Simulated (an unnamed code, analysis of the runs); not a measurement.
# Scatterers in a linear C chain, part 3 of 3

Aim: how strongly do single defects scatter electrons in this chain?

unnamed code; DFT LDA, plane waves, PAW; relaxation of a chain's period (the session's first sound run).

So far, transmission at the energy nearest the Fermi level, one spin: step 5 (transmission, 18 atoms, defect HH set into the chain) 0.0329; step 8 (transmission, 17 atoms, defect H set into the chain) 0.168; step 11 (transmission between the leads, 16 atoms, defect one C replaced by N) 1.84.

## (12) Conductance and thermopower from T(E), 16 atoms

This step: Landauer integrals over the computed T(E), interpolated linearly between its energies (analysis of the runs above).

Numbers from this step:

```yaml
conductance_at_300_k_interpolated_from_t_e: 1.840 G₀
thermopower_at_300_k: 0.3297 μV/K
lorenz_number_over_l0: 0.9993
```

T(E) held rigid; rough near sharp steps of T(E). Table of conductance at 300 K by shift of the leads' level:

```csv
shift of the leads' level (eV),conductance at 300 K (G₀)
-1.65,1.89
-1.55,1.89
-1.40,1.90
-1.30,1.90
-1.20,1.90
-1.10,1.90
-0.95,1.89
-0.85,1.89
-0.75,1.89
-0.65,1.88
-0.50,1.88
-0.40,1.87
-0.30,1.86
-0.15,1.85
-0.05,1.84
0.05,1.84
0.15,1.83
0.30,1.81
0.40,1.81
0.50,1.80
0.65,1.79
0.75,1.78
0.85,1.78
0.95,1.77
1.10,1.77
1.20,1.76
1.30,1.76
1.40,1.76
1.55,1.76
1.65,1.77
```

T(E) held rigid; rough near sharp steps of T(E). Table of thermopower at 300 K by shift of the leads' level:

```csv
shift of the leads' level (eV),thermopower at 300 K (μV/K)
-1.65,-0.0620
-1.55,-0.0480
-1.45,-0.0319
-1.40,-0.0229
-1.30,-0.00311
-1.20,0.0189
-1.10,0.0434
-1.05,0.0565
-0.95,0.0839
-0.85,0.113
-0.75,0.142
-0.65,0.173
-0.60,0.188
-0.50,0.218
-0.40,0.246
-0.30,0.273
-0.20,0.296
-0.15,0.306
-0.05,0.323
0.05,0.335
0.15,0.341
0.20,0.342
0.30,0.339
0.40,0.329
0.50,0.313
0.60,0.291
0.65,0.277
0.75,0.247
0.85,0.212
0.95,0.174
1.05,0.133
1.10,0.112
1.20,0.0699
1.30,0.0277
1.40,-0.0129
1.45,-0.0324
1.55,-0.0691
1.65,-0.103
```

The two levels move by half the bias each and T(E) is held rigid. Current from the zero-bias T(E) against bias:

```csv
bias (V),current from the zero-bias T(E) (μA)
0.000,0
0.100,14.3
0.200,28.5
0.300,42.8
0.400,57.0
0.500,71.3
0.600,85.5
0.700,99.8
0.800,114
0.900,128
1.000,143
1.100,157
1.200,171
1.300,185
1.400,199
1.500,214
1.600,228
1.700,242
1.800,256
1.900,270
2.000,285
```

The thermopower is 0.330 μV/K. The Lorenz ratio is 1.00, where the Wiedemann-Franz law gives 1. Moving the level by up to 0.1 eV either way gives 0.31 to 0.34 μV/K.

## (13) A varied input

This step: DFT LDA, plane waves, PAW; transmission of a junction in a chain; changed: kpoints.mp_grid.grid = [1, 1, 2] (unnamed code).

System of this step: linear C chain, HH set into the chain. The cell holds 18 atoms: 16 C and 2 H. Cell: a = 7.500 Å, b = 7.500 Å, c = 21.876 Å, α = 90.0°, β = 90.0°, γ = 90.0°. Regions: held atoms, 7 atoms (7 C); free atoms, 11 atoms (9 C and 2 H). Vacuum lies along a and b. The structure's axis is c.

The atoms of the transmission run (HH set into the chain) are kept and the input is varied, to see whether the result depends on it. The ELF is not written this time.

input.yaml reads:

```yaml
crystal:
  lattice:
    - [7.5, 0.0, 0.0]
    - [0.0, 7.5, 0.0]
    - [0.0, 0.0, 21.8761574274]
  atoms:
    - { symbol: C, position: [0.5, 0.5, 0.0] }
    - { symbol: C, position: [0.5, 0.5, 0.058301936] }
    - { symbol: C, position: [0.5, 0.5, 0.116603873] }
    - { symbol: C, position: [0.5, 0.5, 0.174905809] }
    - { symbol: C, position: [0.5, 0.5, 0.2305612149] }
    - { symbol: C, position: [0.5, 0.5, 0.2886715556] }
    - { symbol: C, position: [0.5, 0.5, 0.3439693885] }
    - { symbol: C, position: [0.5, 0.5, 0.4027546633] }
    - { symbol: C, position: [0.5, 0.5, 0.4572880861] }
    - { symbol: C, position: [0.5, 0.5, 0.5985254076] }
    - { symbol: C, position: [0.5, 0.5, 0.6530980208] }
    - { symbol: C, position: [0.5, 0.5, 0.7118094011] }
    - { symbol: C, position: [0.5, 0.5, 0.7672288012] }
    - { symbol: C, position: [0.5, 0.5, 0.825094191] }
    - { symbol: C, position: [0.5, 0.5, 0.883396127] }
    - { symbol: C, position: [0.5, 0.5, 0.941698064] }
    - { symbol: H, position: [0.5, 0.5, 0.503865471] }
    - { symbol: H, position: [0.5, 0.5, 0.5519496981] }
kpoints:
  mp_grid: { grid: [1, 1, 2] }
scf:
  occupations: { method: fermi_dirac, width: 0.05 }
hamiltonian:
  xc: lda
output:
  transmission:
    e_range: [-2, 2]
    de: 0.035
    kmesh: [1, 1]
    reduced_basis: true
    leads: [[15, 0]]
  dos: { projected: true, e_range: [-4, 3] }
  write_potential: true
  write_density: true
  volumetric_format: npy
```

The run is started by

```sh
$ dft run input.yaml --threads 4 --pin off --max-ram 8192MiB --backend cpu --events-out ev --progress --plain --runs-dir out
```

Wall time 9 s (4 threads of AMD EPYC 9R14 (Zen 4), shared host); peak memory 1.1 GiB.

Residual by cycle:

cycle, log10 residual and a bar from the least value:
```
        1       -0.5 ############################
        2       -0.1 ##############################
        3       -0.4 #############################
        4       -1.8 #######################
        5       -1.8 #######################
        6       -2.8 ###################
        7       -3.7 ###############
        8       -4.8 ##########
        9       -5.6 #######
       10       -6.3 ####
       11       -6.8 ##
       12       -7.2
```

The run finished with changed settings (kpoints.mp_grid.grid = [1, 1, 2]); it serves as a test.

## (14) Outcome

| Property | Result |
| --- | --- |
| conductance of the perfect wire | 2.00 G₀ |
| conductance, HH set into the chain | 0.0329 G₀ |
| thermopower, HH set into the chain | -2.47 μV/K |
| conductance, H set into the chain | 0.168 G₀ |
| thermopower, H set into the chain | 0.455 μV/K |
| conductance, one C replaced by N | 1.84 G₀ |
| thermopower, one C replaced by N | 0.330 μV/K |

The lowest conductance comes with HH set into the chain (0.0329 G₀) and the highest with one C replaced by N (1.84 G₀). With HH set into the chain, 2 % of the conductance of that run's own lead (2.00 G₀) is left, so it blocks most of the current. With H set into the chain, 8 % of the conductance of that run's own lead (2.00 G₀) is left, so it blocks most of the current. With one C replaced by N, 92 % of the conductance of that run's own lead (2.00 G₀) is left, so it scatters little at the Fermi level. Transport is coherent and elastic here: the atoms are frozen, so scattering by vibrations plays no part. The free region is short: held atoms still bear up to 5.6 eV/Å after a relaxation, and in that cell it isn't centred on the defect. A cell with an odd number of electrons ran without spin; a level of the scatterer near the Fermi level could split if spin were allowed. The lead's cell of one atom keeps the chain straight and evenly spaced; a zigzag or dimerised form may lie lower.

[Logs are printed without paths, hosts, clocks, repeated set-up lines and the standing remarks that a program may print on its own settings, such as how far it seeks lower states.]

[Hosts, paths, dates, database ids (printed as entryN), source tags and the programs' standing remarks are cut or masked in the printed files.]
